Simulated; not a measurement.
# Br on Sc(0001): change of the work function

Wanted: Δφ(θ) for Br/Sc(0001), starting from the hcp site.

Calculated with an electronic-structure code; plane-wave DFT, PBEsol, built-in PAW, in the first sound run; inputs show where later runs differ.

Report form: the programs' logs are mostly left out.

### Step 1. The structure

The cell holds 4 atoms: 4 Sc. Cell: a = 3.310 Å, b = 3.310 Å, c = 25.914 Å, α = 90.0°, β = 90.0°, γ = 60.0°. Vacuum lies along c.

### Step 2. The clean slab

The bare slab comes first, as the zero from which every change is counted. The two lowest layers are held at bulk places and the upper ones relax. The dipole correction removes the false field that a one-sided slab makes across the periodic vacuum, so each face gets a flat vacuum level of its own.

Input file input.yaml:

```yaml
crystal:
  lattice:
    - [3.31, 0.0, 0.0]
    - [1.655, 2.8665440865, 0.0]
    - [0.0, 0.0, 25.91421]
  atoms:
    - { symbol: Sc, position: [0.6666666667, 0.6666666667, 0.3472998019] }
    - { symbol: Sc, position: [0.0, 0.0, 0.449099934] }
    - { symbol: Sc, position: [0.6666666667, 0.6666666667, 0.550900066] }
    - { symbol: Sc, position: [0.0, 0.0, 0.6527001981] }
kpoints:
  mp_grid: { grid: [10, 10, 1] }
hamiltonian:
  xc: pbesol
scf:
  occupations: { method: fermi_dirac, width: 0.1 }
  convergence: { dr2_threshold: 1.0e-08 }
efield:
  axis: 3
  dipole_correction: true
  ramp_position: 0.97
  ramp_width: 0.06
relax:
  f_tol: 0.02
  max_steps: 60
  constraints: [{ sites: [0, 1] }]
output:
  write_potential: true
  write_density: true
  volumetric_format: npy
```

Launch:

```bash
$ dft run input.yaml --threads 8 --pin off --max-ram 12288MiB --backend cpu --events-out ev --progress --plain --runs-dir out
```

Run time: 3.8 s. Hardware: 8 threads of Arm Neoverse V2, shared host; peak memory 0.75 GiB.

The steps of the relaxation:

```csv
step,energy less that of the first step (eV),largest force component (eV/Å)
1,0.0000,0.3795
2,-0.0430,0.0855
3,-0.0465,0.0147
```

The run keeps the 6 symmetry operations that it works with, so distortions that break them were not tested.

The atoms that moved most (Å):

```csv
atom,dx,dy,dz,length
Sc4,0.000,0.000,-0.291,0.291
Sc3,0.000,0.000,-0.095,0.095
```

The relaxed structure:

```xyz
4
Lattice="3.3100 0.0000 0.0000 1.6550 2.8665 0.0000 0.0000 0.0000 25.9142" Properties=species:S:1:pos:R:3
Sc    3.3100    1.9110    9.0000
Sc    0.0000    0.0000   11.6381
Sc    3.3100    1.9110   14.1814
Sc    0.0000    0.0000   16.6233
```

Numbers from this step:

| Quantity | Value |
| --- | --- |
| energy at zero smearing | -8443.8131 eV |
| work function, upper face | 3.619 eV |
| work function, lower face | 3.700 eV |
| dipole along the normal | 0.004274 e·Å |
| step between the vacuum levels | -0.08150 eV |

Running mean over 2.638 Å of the planar mean; the ramp of the sawtooth is left out. Table of electron's electrostatic potential energy less the Fermi level by z:

```csv
z (Å),electron's electrostatic potential energy less the Fermi level (eV)
3.5,3.70
4.0,3.70
4.5,3.69
5.0,3.67
5.5,3.61
6.0,3.44
6.5,3.02
7.0,1.95
7.5,-0.410
8.0,-3.43
8.5,-5.14
9.0,-5.50
9.5,-5.36
10.0,-5.19
10.5,-5.10
11.0,-5.07
11.5,-5.12
12.0,-5.26
12.5,-5.53
13.0,-5.65
13.5,-5.35
14.0,-5.15
14.5,-5.28
15.0,-5.84
15.5,-6.20
16.0,-5.85
16.5,-5.61
17.0,-5.32
17.5,-4.02
18.0,-1.23
18.5,1.43
19.0,2.76
19.5,3.28
20.0,3.50
20.5,3.57
21.0,3.60
21.5,3.61
22.0,3.62
22.5,3.62
```

The relaxation took 3 steps and lowered the energy by 0.046 eV; the largest force on the free atoms ends at 0.015 eV/Å.

The work function of the upper face is 3.62 eV.

### Step 3. The covered slab, k-mesh 4×4×1, coverage 0.111 ML

System of this step: Br/Sc(0001). The cell holds 37 atoms: 36 Sc and 1 Br. Cell: a = 9.930 Å, b = 9.930 Å, c = 27.994 Å, α = 90.0°, β = 90.0°, γ = 60.0°. Vacuum lies along c.

The clean slab as it ended is repeated in the plane and the adsorbate is set on one face; the cell's size fixes the coverage, and the k-mesh shrinks with it to keep the sampling density about even. Adsorbate and upper layers relax, since the dipole depends on the height.

Input file input.yaml:

```yaml
crystal:
  lattice:
    - [9.93, 0.0, 0.0]
    - [4.965, 8.5996322595, 0.0]
    - [0.0, 0.0, 27.9939766283]
  atoms:
    - { symbol: Sc, position: [0.2222222222, 0.2222222222, 0.3214977322] }
    - { symbol: Sc, position: [0.0, 0.0, 0.4157347902] }
    - { symbol: Sc, position: [0.2222222222, 0.2222222222, 0.5065873967] }
    - { symbol: Sc, position: [0.0, 0.0, 0.5938179019] }
    - { symbol: Sc, position: [0.2222222222, 0.5555555556, 0.3214977322] }
    - { symbol: Sc, position: [0.0, 0.3333333333, 0.4157347902] }
    - { symbol: Sc, position: [0.2222222222, 0.5555555556, 0.5065873967] }
    - { symbol: Sc, position: [0.0, 0.3333333333, 0.5938179019] }
[... 25 atom lines left out ...]
    - { symbol: Sc, position: [0.6666666667, 0.6666666667, 0.4157347902] }
    - { symbol: Sc, position: [0.8888888889, 0.8888888889, 0.5065873967] }
    - { symbol: Sc, position: [0.6666666667, 0.6666666667, 0.5938179019] }
    - { symbol: Br, position: [0.2222222222, 0.2222222222, 0.6785022678] }
kpoints:
  mp_grid: { grid: [4, 4, 1] }
hamiltonian:
  xc: pbesol
scf:
  occupations: { method: fermi_dirac, width: 0.1 }
  convergence: { dr2_threshold: 1.0e-08 }
efield:
  axis: 3
  dipole_correction: true
  ramp_position: 0.97
  ramp_width: 0.06
relax:
  f_tol: 0.02
  max_steps: 60
  constraints:
    - { sites: [0, 1, 4, 5, 8, 9, 12, 13, 16, 17, 20, 21, 24, 25, 28, 29, 32, 33] }
output:
  bader: true
  write_potential: true
  write_density: true
  volumetric_format: npy
```

Run time: 3.4 min. Hardware: 8 threads; peak memory 9.3 GiB.

This run has no spin polarisation although its electron count is odd.

Step by step:

```csv
step,energy less that of the first step (eV),largest force component (eV/Å)
1,0.0000,1.1928
2,-0.2481,0.4974
3,-0.2598,0.4843
4,-0.2808,0.0181
```

The run keeps the 6 symmetry operations that it works with, so distortions that break them were not tested.

The atoms that moved most (Å):

```csv
atom,dx,dy,dz,length
Br37,0.000,0.000,-0.277,0.277
Sc20,-0.027,-0.016,0.061,0.068
Sc16,0.000,0.031,0.061,0.068
Sc8,0.027,-0.016,0.061,0.068
Sc4,-0.039,-0.023,-0.020,0.050
Sc28,0.039,-0.023,-0.020,0.050
Sc12,0.000,0.045,-0.020,0.050
Sc24,0.014,-0.008,0.011,0.020
```

The relaxed structure:

```cif
data_structure
_symmetry_space_group_name_H-M 'P 1'
_symmetry_Int_Tables_number 1
_cell_length_a 9.9300
_cell_length_b 9.9300
_cell_length_c 27.9940
_cell_angle_alpha 90.000
_cell_angle_beta 90.000
_cell_angle_gamma 60.000
_cell_volume 2390.53
loop_
_atom_site_label
_atom_site_type_symbol
_atom_site_fract_x
_atom_site_fract_y
_atom_site_fract_z
_atom_site_occupancy
Sc1 Sc 0.22222 0.22222 0.32150 1
Sc2 Sc 0.00000 0.00000 0.41573 1
Sc3 Sc 0.22222 0.22222 0.50710 1
Sc4 Sc 0.99737 0.99737 0.59310 1
Sc5 Sc 0.22222 0.55556 0.32150 1
Sc6 Sc 0.00000 0.33333 0.41573 1
Sc7 Sc 0.22295 0.55519 0.50719 1
Sc8 Sc 0.00364 0.33151 0.59599 1
Sc9 Sc 0.22222 0.88889 0.32150 1
Sc10 Sc 0.00000 0.66667 0.41573 1
Sc11 Sc 0.22295 0.88852 0.50719 1
Sc12 Sc 0.99737 0.67193 0.59310 1
Sc13 Sc 0.55556 0.22222 0.32150 1
Sc14 Sc 0.33333 0.00000 0.41573 1
Sc15 Sc 0.55519 0.22295 0.50719 1
Sc16 Sc 0.33151 0.00364 0.59599 1
Sc17 Sc 0.55556 0.55556 0.32150 1
Sc18 Sc 0.33333 0.33333 0.41573 1
Sc19 Sc 0.55556 0.55556 0.50679 1
Sc20 Sc 0.33151 0.33151 0.59599 1
Sc21 Sc 0.55556 0.88889 0.32150 1
Sc22 Sc 0.33333 0.66667 0.41573 1
Sc23 Sc 0.55519 0.88852 0.50719 1
Sc24 Sc 0.33519 0.66574 0.59422 1
Sc25 Sc 0.88889 0.22222 0.32150 1
Sc26 Sc 0.66667 0.00000 0.41573 1
Sc27 Sc 0.88852 0.22295 0.50719 1
Sc28 Sc 0.67193 0.99737 0.59310 1
Sc29 Sc 0.88889 0.55556 0.32150 1
Sc30 Sc 0.66667 0.33333 0.41573 1
Sc31 Sc 0.88852 0.55519 0.50719 1
Sc32 Sc 0.66574 0.33519 0.59422 1
Sc33 Sc 0.88889 0.88889 0.32150 1
Sc34 Sc 0.66667 0.66667 0.41573 1
Sc35 Sc 0.88889 0.88889 0.50590 1
Sc36 Sc 0.66574 0.66574 0.59422 1
Br37 Br 0.22222 0.22222 0.66861 1
```

This step gave:

```
energy at zero smearing        : -78734.1392 eV
work function, upper face      : 3.589 eV
work function, lower face      : 3.699 eV
dipole along the normal        : 0.05200 e·Å
step between the vacuum levels : -0.1102 eV
```

Running mean over 2.638 Å of the planar mean; the ramp of the sawtooth is left out. The electron's electrostatic potential energy less the Fermi level by z:

```csv
z (Å),electron's electrostatic potential energy less the Fermi level (eV)
3.5,3.70
4.0,3.70
4.5,3.69
5.0,3.67
5.5,3.61
6.0,3.44
6.5,3.02
7.0,1.96
7.5,-0.415
8.0,-3.43
8.5,-5.13
9.0,-5.50
9.5,-5.36
10.0,-5.19
10.5,-5.10
11.0,-5.08
11.5,-5.12
12.0,-5.25
12.5,-5.49
13.0,-5.59
13.5,-5.33
14.0,-5.15
14.5,-5.28
15.0,-5.80
15.5,-6.16
16.0,-5.83
16.5,-5.62
17.0,-5.51
17.5,-4.64
18.0,-2.18
18.5,0.420
19.0,1.78
19.5,2.43
20.0,2.95
20.5,3.37
21.0,3.54
21.5,3.58
22.0,3.59
22.5,3.59
23.0,3.59
23.5,3.59
24.0,3.59
24.5,3.59
```

The relaxation took 4 steps and lowered the energy by 0.28 eV; the largest force on the free atoms ends at 0.018 eV/Å.

The covered face has 3.59 eV, -0.03 eV against the clean one; the bare back face has moved by -0.00 eV, a measure of how thin the slab is.

### Step 4. Adsorbate added, k-mesh 5×5×1, coverage 0.25 ML

System of this step: Br/Sc(0001). The cell holds 17 atoms: 16 Sc and 1 Br. Its edges and angles: a = 6.620 Å, b = 6.620 Å, c = 27.994 Å, α = 90.0°, β = 90.0°, γ = 60.0°. Vacuum lies along c.

Another coverage, to see how the dipoles act on each other as their distance changes.

Input file input.yaml:

```yaml
crystal:
  lattice:
    - [6.62, 0.0, 0.0]
    - [3.31, 5.733088173, 0.0]
    - [0.0, 0.0, 27.9939766283]
  atoms:
    - { symbol: Sc, position: [0.3333333333, 0.3333333333, 0.3214977322] }
    - { symbol: Sc, position: [0.0, 0.0, 0.4157347902] }
    - { symbol: Sc, position: [0.3333333333, 0.3333333333, 0.5065873967] }
    - { symbol: Sc, position: [0.0, 0.0, 0.5938179019] }
    - { symbol: Sc, position: [0.3333333333, 0.8333333333, 0.3214977322] }
    - { symbol: Sc, position: [0.0, 0.5, 0.4157347902] }
    - { symbol: Sc, position: [0.3333333333, 0.8333333333, 0.5065873967] }
    - { symbol: Sc, position: [0.0, 0.5, 0.5938179019] }
    - { symbol: Sc, position: [0.8333333333, 0.3333333333, 0.3214977322] }
    - { symbol: Sc, position: [0.5, 0.0, 0.4157347902] }
    - { symbol: Sc, position: [0.8333333333, 0.3333333333, 0.5065873967] }
    - { symbol: Sc, position: [0.5, 0.0, 0.5938179019] }
    - { symbol: Sc, position: [0.8333333333, 0.8333333333, 0.3214977322] }
    - { symbol: Sc, position: [0.5, 0.5, 0.4157347902] }
    - { symbol: Sc, position: [0.8333333333, 0.8333333333, 0.5065873967] }
    - { symbol: Sc, position: [0.5, 0.5, 0.5938179019] }
    - { symbol: Br, position: [0.3333333333, 0.3333333333, 0.6785022678] }
kpoints:
  mp_grid: { grid: [5, 5, 1] }
hamiltonian:
  xc: pbesol
scf:
  occupations: { method: fermi_dirac, width: 0.1 }
  convergence: { dr2_threshold: 1.0e-08 }
efield:
  axis: 3
  dipole_correction: true
  ramp_position: 0.97
  ramp_width: 0.06
relax:
  f_tol: 0.02
  max_steps: 60
  constraints: [{ sites: [0, 1, 4, 5, 8, 9, 12, 13] }]
output:
  bader: true
  dos: { projected: true, e_range: [-8, 4] }
  write_potential: true
  write_density: true
  volumetric_format: npy
  elf: true
```

Run time: 60 s. Hardware: 8 threads; peak memory 3 GiB.

Step by step:

```csv
step,energy less that of the first step (eV),largest force component (eV/Å)
1,0.0000,1.2222
2,-0.2376,0.5441
3,-0.2552,0.4675
4,-0.2749,0.0220
5,-0.2749,0.0074
```

The run keeps the 6 symmetry operations that it works with, so distortions that break them were not tested.

The atoms that moved most (Å):

```csv
atom,dx,dy,dz,length
Br17,0.000,0.000,-0.310,0.310
Sc4,0.000,0.000,-0.078,0.078
Sc16,-0.006,-0.003,0.055,0.055
Sc12,0.000,0.007,0.055,0.055
Sc8,0.006,-0.003,0.055,0.055
Sc15,-0.011,-0.006,0.011,0.017
Sc11,0.000,0.012,0.011,0.017
Sc7,0.011,-0.006,0.011,0.017
```

The relaxed structure:

```
Sc Br
1.0
     6.62000    0.00000    0.00000
     3.31000    5.73309    0.00000
     0.00000    0.00000   27.99398
Sc Br
16 1
Direct
  0.33333 0.33333 0.32150
  0.00000 0.00000 0.41573
  0.33333 0.33333 0.50691
  0.00000 0.00000 0.59103
  0.33333 0.83333 0.32150
  0.00000 0.50000 0.41573
  0.33547 0.83226 0.50700
  0.00121 0.49939 0.59577
  0.83333 0.33333 0.32150
  0.50000 0.00000 0.41573
  0.83226 0.33547 0.50700
  0.49939 0.00121 0.59577
  0.83333 0.83333 0.32150
  0.50000 0.50000 0.41573
  0.83226 0.83226 0.50700
  0.49939 0.49939 0.59577
  0.33333 0.33333 0.66742
```

This step gave:

```
energy at zero smearing        : -36515.0668 eV
work function, upper face      : 3.526 eV
work function, lower face      : 3.702 eV
dipole along the normal        : 0.03675 e·Å
step between the vacuum levels : -0.1752 eV
```

The density of states has structure finer than the step of the table below, so its rows give means over 0.25 eV, whole bins alone (the curve runs from -8 to 0.72 eV). Peaks (eV: height): -5.020: 52.0, -0.480: 55.9, -0.120: 70.0, 0.000: 95.7, 0.090: 49.9, 0.240: 45.2, 0.450: 56.5.

Density of states against energy, zero at the Fermi level; means over each step:

energy (eV), density of states (states/eV a cell) and a bar:
```
    -5.75        0.0 
    -5.50        2.7 ##
    -5.25        5.2 ###
    -5.00       10.4 #######
    -4.75        0.4 
    -4.50        1.5 #
    -4.25        1.5 #
    -4.00        1.9 #
    -3.75        3.2 ##
    -3.50        4.6 ###
    -3.25        3.2 ##
    -3.00        1.7 #
    -2.75        6.4 ####
    -2.50        8.4 ######
    -2.25        4.9 ###
    -2.00        5.1 ###
    -1.75       14.8 ##########
    -1.50        8.5 ######
    -1.25       17.0 ###########
    -1.00       14.0 #########
    -0.75       19.7 #############
    -0.50       23.2 ################
    -0.25       29.7 ####################
     0.00       44.8 ##############################
     0.25       27.4 ##################
     0.50       31.6 #####################
```

Projected DOS per atom over height of the atomic layer and energy from the Fermi level. Layers: Sc4 Sc4 Sc4 Sc4 Br from below.

Values in states/eV, 22 rows by 5 columns, each cell a mean:
```
2.4 0.8 0.8 2.1 0.1
2.6 1.7 1.3 2.3 0.1
2.0 1.7 1.8 1.8 0.1
1.0 1.0 1.0 1.0 0.1
1.0 1.0 1.1 1.0 0.1
0.6 0.8 0.7 0.5 0.1
0.6 0.6 0.7 0.6 0.1
0.3 0.4 0.3 0.3 0.1
0.5 0.4 0.4 0.4 0.1
0.1 0.1 0.1 0.1 0.0
0.3 0.2 0.3 0.2 0.2
0.2 0.2 0.2 0.1 0.1
0.1 0.2 0.1 0.0 0.1
0.0 0.1 0.1 0.0 0.1
0.0 0.0 0.0 0.3 8.6
0.0 0.0 0.0 0.2 4.0
0.0 0.0 0.0 0.0 0.0
0.0 0.0 0.0 0.0 0.0
0.0 0.0 0.0 0.0 0.0
0.0 0.0 0.0 0.0 0.0
0.0 0.0 0.0 0.0 0.0
0.0 0.0 0.0 0.0 0.0
```
Columns: height of the atomic layer (Å) from 9 to 18.7 (not evenly spaced); rows upwards: energy from the Fermi level (eV) from -7.96 to 0.645.

Valence density in the ca plane at fractional y = 0.333, with atoms of Sc and Br within 0.2 Å of it. It is the smooth field of the valence electrons, not physical close to the nuclei.

Ten steps, logarithmic in the rise over the least value, from '0' (0.0 e/Å³) to '9' (7.0 e/Å³), each cell a mean:
```
32222222222455422222211000000000000000000000
63222222224798732222211000000000000000000000
73222222225899842222211000000000000000000000
63222222224899742222211000000000000000000000
42222222223677532222211000000000000000000000
22222222222343322222221000000000000000000000
22222332222222222233321100000000000000000000
22223443222222222234321111100000000000000000
22222332222222222233322333321000000000000000
32222222222465422222223455532000000000000000
63222222224798732222234555653100000000000000
73222222225899842222235643553100000000000000
63222222224899742222234655653100000000000000
42222222223677532222224556542100000000000000
22222222222343322222223444421000000000000000
22222332222222222233322222210000000000000000
22223443222222222234421111000000000000000000
22222332222222222233321000000000000000000000
```
Columns run along c (16.0 Å, from fractional 0.35 to 0.92 of the cell), rows up along a (6.6 Å). Atoms in or near the plane, at fractional coordinates: Sc at (0.51, 0.33), Sc at (0.51, 0.83), Br at (0.67, 0.33).

ELF in the ca plane at fractional y = 0.333, with atoms of Sc and Br within 0.2 Å of it. It is the smooth field of the valence electrons, not physical close to the nuclei.

Values, 10 rows by 16 columns, each cell a mean:
```
0.24 0.37 0.33 0.24 0.52 0.28 0.40 0.33 0.26 0.05 0.01 0.00 0.00 0.00 0.00 0.00
0.35 0.66 0.69 0.32 0.47 0.45 0.62 0.74 0.55 0.12 0.01 0.00 0.00 0.00 0.00 0.00
0.24 0.39 0.35 0.24 0.54 0.29 0.41 0.34 0.27 0.05 0.01 0.00 0.00 0.00 0.00 0.00
0.37 0.15 0.14 0.33 0.20 0.32 0.19 0.15 0.08 0.13 0.05 0.01 0.00 0.00 0.00 0.00
0.38 0.15 0.16 0.34 0.20 0.33 0.20 0.15 0.40 0.65 0.35 0.05 0.00 0.00 0.00 0.00
0.24 0.37 0.34 0.24 0.52 0.28 0.40 0.20 0.74 0.76 0.66 0.13 0.01 0.00 0.00 0.00
0.34 0.66 0.70 0.33 0.47 0.45 0.60 0.40 0.58 0.33 0.75 0.17 0.01 0.00 0.00 0.00
0.24 0.39 0.35 0.24 0.54 0.29 0.41 0.21 0.74 0.74 0.67 0.13 0.01 0.00 0.00 0.00
0.37 0.15 0.14 0.33 0.20 0.32 0.20 0.13 0.42 0.67 0.36 0.05 0.00 0.00 0.00 0.00
0.38 0.15 0.16 0.34 0.20 0.33 0.19 0.16 0.09 0.14 0.06 0.01 0.00 0.00 0.00 0.00
```
Columns run along c (16.0 Å, from fractional 0.35 to 0.92 of the cell), rows up along a (6.6 Å). Atoms in or near the plane, at fractional coordinates: Sc at (0.51, 0.33), Sc at (0.51, 0.83), Br at (0.67, 0.33).

Electrostatic potential energy in the ca plane at fractional y = 0.333, with atoms of Sc and Br within 0.2 Å of it. With pseudopotentials it is smooth inside the atoms' cores, unlike the true potential.

Values in eV, 10 rows by 16 columns, each cell a mean:
```
 -5   2   1  -1 -25  -9   2   1   3   5   5   5   5   5   5   5
-13   4   4  -5 -44 -21   3   3   4   5   5   5   5   5   5   5
 -5   2   1  -1 -26 -10   2   1   3   5   5   5   5   5   5   5
  2  -2  -5   2  -1   2  -2  -6   2   4   5   5   5   5   5   5
  3  -3  -5   2   0   2  -2  -7   1   2   5   5   5   5   5   5
 -5   2   1  -1 -25  -9   2   0 -14 -26   3   5   5   5   5   5
-13   4   4  -5 -44 -21   3   2 -30 -44   0   5   5   5   5   5
 -5   2   1  -1 -26  -9   2   0 -15 -28   3   5   5   5   5   5
  2  -2  -5   2  -1   2  -2  -6   0   2   5   5   5   5   5   5
  3  -3  -5   2   0   2  -2  -7   2   4   5   5   5   5   5   5
```
Columns run along c (16.0 Å, from fractional 0.35 to 0.92 of the cell; values clipped at the 3rd and 97th percentile), rows up along a (6.6 Å). Atoms in or near the plane, at fractional coordinates: Sc at (0.51, 0.33), Sc at (0.51, 0.83), Br at (0.67, 0.33).

The relaxation took 5 steps and lowered the energy by 0.27 eV; the largest force on the free atoms ends at 0.0074 eV/Å.

By hand: a sheet of dipoles makes a step −p/(ε₀A) in the electron's potential. With e/ε₀ = 180.95 V·Å, p = 0.03675 e·Å and A = 37.95 Å², that is −180.95 × (0.03675) / 37.95 = -0.175 eV, and the two vacuum levels of the run differ by -0.175 eV.

The covered face has 3.53 eV, -0.09 eV against the clean one; the bare back face has moved by +0.00 eV, a measure of how thin the slab is.

### Step 5. Adsorbate added, k-mesh 5×5×1, coverage 0.5 ML

System of this step: Br/Sc(0001). The cell holds 18 atoms: 16 Sc and 2 Br. Cell: a = 6.620 Å, b = 6.620 Å, c = 27.994 Å, α = 90.0°, β = 90.0°, γ = 60.0°. Vacuum lies along c.

Edit input.yaml of step 4 so:

```diff
@@ -23,2 +23,3 @@
     - { symbol: Br, position: [0.3333333333, 0.3333333333, 0.6785022678] }
+    - { symbol: Br, position: [0.8333333333, 0.3333333333, 0.6785022678] }
 kpoints:
@@ -45,2 +46 @@
   volumetric_format: npy
-  elf: true
```

It took 86 s on 8 threads; peak memory 4.7 GiB.

The steps of the relaxation:

```csv
step,energy less that of the first step (eV),largest force component (eV/Å)
1,0.0000,1.6238
2,-0.6938,0.6242
3,-0.7618,0.3014
4,-0.7805,0.0157
```

Forces are held to the 4 operations that the run works with; a distortion that breaks them can't arise in this run.

The atoms that moved most (Å):

```csv
atom,dx,dy,dz,length
Br18,0.000,-0.050,-0.338,0.342
Br17,0.000,-0.050,-0.338,0.342
Sc8,0.000,-0.028,0.082,0.087
Sc16,0.000,-0.028,0.082,0.087
Sc4,0.000,0.046,-0.004,0.047
Sc12,0.000,0.046,-0.004,0.047
Sc7,0.000,0.001,0.026,0.026
Sc15,0.000,0.001,0.026,0.026
```

The relaxed structure:

```
Sc Br
1.0
     6.62000    0.00000    0.00000
     3.31000    5.73309    0.00000
     0.00000    0.00000   27.99398
Sc Br
16 2
Direct
  0.33333 0.33333 0.32150
  0.00000 0.00000 0.41573
  0.33314 0.33372 0.50646
  0.99595 0.00811 0.59369
  0.33333 0.83333 0.32150
  0.00000 0.50000 0.41573
  0.33323 0.83354 0.50751
  0.00245 0.49511 0.59676
  0.83333 0.33333 0.32150
  0.50000 0.00000 0.41573
  0.83314 0.33372 0.50646
  0.49595 0.00811 0.59369
  0.83333 0.83333 0.32150
  0.50000 0.50000 0.41573
  0.83323 0.83354 0.50751
  0.50245 0.49511 0.59676
  0.33772 0.32457 0.66643
  0.83772 0.32457 0.66643
```

The relaxation took 4 steps and lowered the energy by 0.78 eV; the largest force on the free atoms ends at 0.016 eV/Å.

The covered face has 3.68 eV, +0.06 eV against the clean one; the bare back face has moved by +0.00 eV, a measure of how thin the slab is.

[end of part 1 of 2]

[Logs are printed without paths, hosts, clocks, repeated set-up lines and the standing remarks that a program may print on its own settings, such as how far it seeks lower states.]

[Hosts, paths, dates, database ids (printed as entryN), source tags and the programs' standing remarks are cut or masked in the printed files.]

[Maps of the electrostatic potential energy from the program leave out the sawtooth potential of an applied field or a dipole correction, so their vacuum need not be flat; planar profiles and work functions include it.]

[The density of states shown here was stored with 400 of the rows of the run's finer table, so its peaks can read low, often by over a quarter, or be missed, and its means over a window can be off by a tenth or more.]
